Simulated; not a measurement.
Records of electronic-structure calculations.

```json
{"subject": "1T-HfS2 bilayer (AA) in a perpendicular field", "lattice_ang": [[3.6118, -0.0, 0.0], [-1.8059, 3.1279, -0.0], [0.0, 0.0, 26.7093]], "atoms": [["S", 0.6667, 0.3333, 0.337], ["Hf", 1.0, 1.0, 0.3915], ["S", 0.3333, 0.6667, 0.446], ["S", 0.6667, 0.3333, 0.554], ["Hf", 0.0, 0.0, 0.6085], ["S", 0.3333, 0.6667, 0.663]], "method": "plane-wave DFT, PBE-D3(BJ), built-in PAW (and 1 further level or step)", "program": "unnamed code", "settings_of_one_run": "cutoff 420 eV, 18×18×1 k-mesh, smearing width 0.02585 eV, 2 layers, stack 1T-HfS2 bilayer (AA), PAW set soft 2", "cost": "12 runs, 7.5 min in all on 4 threads of Intel Xeon at 2.70GHz, shared host (the runs of this entry)", "notes": "The program’s warnings: xc potential rough in thin density. Semilocal functionals give gaps that are too small, and excitons are not included. Spin-orbit coupling is left out, which matters for the bands of elements this heavy.", "results": {"gap_without_field": "1.13 eV", "ionisation_energy_upper_face": "6.32 eV", "electron_affinity_upper_face": "5.19 eV", "equivalent_conductor_thickness_atoms_held": "9.48 Å"}}
```

[Logs are printed without paths, hosts, clocks, repeated set-up lines and the standing remarks that a program may print on its own settings, such as how far it seeks lower states.]

[Hosts, paths, dates, database ids (printed as entryN), source tags and the programs' standing remarks are cut or masked in the printed files.]

[Maps of the electrostatic potential energy from the program leave out the sawtooth potential of an applied field or a dipole correction, so their vacuum need not be flat; planar profiles and work functions include it.]
